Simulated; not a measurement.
# Simulated STM of honeycomb BP on Zr(0001), part 2 of 2

What would an STM show on honeycomb BP on Zr(0001) at several biases?

Plane-wave DFT, PBE-D3(BJ), built-in PAW (the session's first sound run).

So far, work function, upper face (eV): step 2 (relaxing the slab) 5.29; step 3 (images and spectra) 5.33.

### 4. The same run with other settings

A run with a changed input: it repeats the earlier run that gave the images with kpoints.mp_grid.grid from [24, 24, 1] to [6, 6, 1]; its output block differs too.

Contents of input.yaml:

```yaml
crystal:
  lattice:
    - [3.21, 0.0, 0.0]
    - [-1.605, 2.7799415461, 0.0]
    - [0.0, 0.0, 27.718085]
  atoms:
    - { symbol: Zr, position: [0.3333333333, 0.6666666667, 0.3066589918] }
    - { symbol: Zr, position: [0.0, 0.0, 0.3994754688] }
    - { symbol: Zr, position: [0.3333333333, 0.6666666667, 0.4910713563] }
    - { symbol: Zr, position: [0.0, 0.0, 0.5870380079] }
    - { symbol: P, position: [0.0, 0.0, 0.6792162374] }
    - { symbol: B, position: [0.6666666667, 0.3333333333, 0.6538939454] }
kpoints:
  mp_grid: { grid: [6, 6, 1] }
hamiltonian:
  xc: pbe
  dispersion: d3bj
scf:
  occupations: { method: fermi_dirac, width: 0.05 }
  convergence: { dr2_threshold: 1.0e-09 }
  n_extra_bands: 15
efield:
  axis: 3
  dipole_correction: true
  ramp_position: 0.97
  ramp_width: 0.06
output:
  band_densities: [{ e_range: [-0.7, 0] }, { e_range: [0, 0.7] }]
  write_potential: true
  write_density: true
  volumetric_format: npy
```

Run with:

```
dft run input.yaml --threads 2 --pin off --max-ram 3072MiB --backend cpu --events-out ev --progress --plain --runs-dir out
```

It took 8.5 s on 2 threads of Arm Neoverse N1, shared host; peak memory 0.47 GiB; 16 s of CPU time.

```csv
quantity,this run,earlier run,difference
"work function, upper face (eV)",5.294,5.329,-0.035
"work function, lower face (eV)",4.205,4.215,-0.011
dipole along the normal (e·Å),-0.05371,-0.05492,0.0012
decay constant at -0.7 V (Å⁻¹),1.398,1.405,-0.0075
"corrugation at -0.7 V, setpoint from 3 Å (Å)",0.6188,0.6239,-0.0051
decay constant at +0.7 V (Å⁻¹),1.229,1.266,-0.037
"corrugation at +0.7 V, setpoint from 3 Å (Å)",0.4556,0.5155,-0.060
```

What moves beyond 0.01 in its unit (for the dipole 0.5 % and 5e-5 e·Å, for corrugations under 0.1 Å a tenth of their size): corrugation at +0.7 V, setpoint from 3 Å (-0.0599 Å), dipole along the normal (+0.0012 e·Å), decay constant at +0.7 V (-0.0366 Å⁻¹), work function, upper face (-0.0351 eV) and work function, lower face (-0.0107 eV).

The change shows in the results, which are not taken further.

### 5. Varying the input: scf.mixing.preconditioner = "none"

Another changed input: it repeats the earlier run that gave the images with scf.mixing.preconditioner to none; its output block differs too.

input.yaml: that of step 4 with these lines changed.

```diff
@@ -13,3 +13,3 @@
 kpoints:
-  mp_grid: { grid: [6, 6, 1] }
+  mp_grid: { grid: [24, 24, 1] }
 hamiltonian:
@@ -21,2 +21,3 @@
   n_extra_bands: 15
+  mixing: { preconditioner: none }
 efield:
```

The job ended after 93 s (2 threads; peak memory 0.94 GiB; 3.1 min of CPU time).

Numbers from this step:

- work function, lower face: 4.216 eV
- dipole along the normal: -0.05486 e·Å
- step between the vacuum levels: 1.113 eV

Tip height over the top atom over a1 and a2. Constant current at the density 8.246e-05 e/Å^3, sample bias -0.7 V.

Values in Å, 12 rows by 16 columns, each cell a mean:
```
3.21 3.19 3.16 3.11 3.04 2.98 2.90 2.86 2.87 2.92 3.00 3.06 3.13 3.17 3.20 3.21
3.17 3.15 3.10 3.05 2.98 2.92 2.87 2.86 2.90 2.96 3.03 3.08 3.14 3.16 3.18 3.19
3.11 3.07 3.02 2.97 2.91 2.87 2.84 2.86 2.91 2.96 3.03 3.07 3.11 3.13 3.13 3.13
3.01 2.98 2.93 2.89 2.85 2.83 2.84 2.86 2.91 2.95 2.99 3.02 3.05 3.06 3.05 3.04
2.91 2.89 2.87 2.85 2.84 2.84 2.85 2.86 2.88 2.90 2.93 2.94 2.95 2.95 2.95 2.93
2.85 2.86 2.87 2.88 2.88 2.88 2.87 2.86 2.85 2.84 2.83 2.83 2.83 2.83 2.83 2.84
2.88 2.92 2.95 2.96 2.95 2.94 2.90 2.87 2.81 2.76 2.71 2.69 2.70 2.73 2.78 2.83
2.98 3.01 3.04 3.04 3.02 2.99 2.93 2.87 2.78 2.70 2.62 2.61 2.67 2.75 2.85 2.91
3.08 3.10 3.11 3.10 3.07 3.03 2.96 2.88 2.77 2.68 2.63 2.67 2.78 2.87 2.97 3.02
3.15 3.17 3.16 3.14 3.10 3.05 2.96 2.88 2.78 2.72 2.73 2.80 2.91 2.99 3.07 3.12
3.20 3.20 3.19 3.16 3.10 3.05 2.95 2.88 2.80 2.79 2.85 2.92 3.02 3.08 3.15 3.18
3.22 3.21 3.19 3.15 3.08 3.02 2.93 2.87 2.84 2.86 2.94 3.01 3.09 3.14 3.19 3.21
```
Columns: a1 from 0 to 0.958; rows upwards: a2 from 0 to 0.958.

Tip height over the top atom over a1 and a2. Constant current at the density 5.252e-05 e/Å^3, sample bias +0.7 V.

Ten even steps from '0' (2.69 Å) to '9' (3.21 Å):
```
999987765433334567789999
999887654433344567889999
998876654333345667889999
888766543333345667888999
877665433333345667788888
776654332223345667778887
665543322223345566777777
554433222223344556666666
444333222233344455555555
433333222333334444444444
333333333333333333333333
333333333333332222222223
334444444433322111111223
444555554443221100011223
455666655443211000011234
566666665543210000012345
677777766543210000123456
778887776543210001234567
888888776543211112345677
899988876543211123456788
999998876543222234567889
999998876543222345678899
999998776543333456778999
999988765443334456788999
```
Columns: a1 from 0 to 0.958; rows upwards: a2 from 0 to 0.958.

```csv
quantity,this run,earlier run,difference
"work function, upper face (eV)",5.329,5.329,-5.3e-4
"work function, lower face (eV)",4.216,4.215,5.7e-4
dipole along the normal (e·Å),-0.05486,-0.05492,5.4e-5
decay constant at -0.7 V (Å⁻¹),1.405,1.405,-2.0e-5
"corrugation at -0.7 V, setpoint from 3 Å (Å)",0.6239,0.6239,2.2e-7
decay constant at +0.7 V (Å⁻¹),1.266,1.266,-3.1e-5
"corrugation at +0.7 V, setpoint from 3 Å (Å)",0.5155,0.5155,-2.2e-6
```

Nothing in the table moves by 0.01 in its unit (for the dipole 0.5 % and 5e-5 e·Å). The run took 17 SCF cycles against 10.

### 6. Outcome

- work function: 5.33 eV
- filled states, sample bias -0.2 V, setpoint the mean density at 3 Å: corrugation 0.77 Å, highest over P
- filled states, sample bias -0.2 V, setpoint the mean density at 4.5 Å: corrugation 0.22 Å, highest over P
- filled states, sample bias -0.7 V, setpoint the mean density at 3 Å: corrugation 0.62 Å, highest over P
- filled states, sample bias -0.7 V, setpoint the mean density at 4.5 Å: corrugation 0.22 Å, highest over P
- filled states, sample bias -1.5 V, setpoint the mean density at 3 Å: corrugation 0.65 Å, highest over P
- filled states, sample bias -1.5 V, setpoint the mean density at 4.5 Å: corrugation 0.25 Å, highest over P
- empty states, sample bias +0.2 V, setpoint the mean density at 3 Å: corrugation 0.72 Å, highest over P
- empty states, sample bias +0.2 V, setpoint the mean density at 4.5 Å: corrugation 0.20 Å, highest over P
- empty states, sample bias +0.7 V, setpoint the mean density at 3 Å: corrugation 0.52 Å, highest over P
- empty states, sample bias +0.7 V, setpoint the mean density at 4.5 Å: corrugation 0.14 Å, highest over P
- empty states, sample bias +1.5 V, setpoint the mean density at 3 Å: corrugation 0.41 Å, highest over P
- empty states, sample bias +1.5 V, setpoint the mean density at 4.5 Å: corrugation 0.093 Å, highest over P

What this shows: The bright spots lie over P in the filled states and over P in the empty states, with corrugations from 0.093 to 0.77 Å. Between 3 and 5 Å the density falls as exp(−2κz) with κ from 1.18 to 1.45 Å⁻¹, so the current drops by a factor of 11 to 18 per ångström. The Tersoff-Hamann model takes an s-wave tip and leaves out forces between tip and sample. The metal is strained in the plane to fit the layer, and one registry was run. Spin-orbit coupling is left out.

[Logs are printed without paths, hosts, clocks, repeated set-up lines and the standing remarks that a program may print on its own settings, such as how far it seeks lower states.]

[Hosts, paths, dates, database ids (printed as entryN), source tags and the programs' standing remarks are cut or masked in the printed files.]
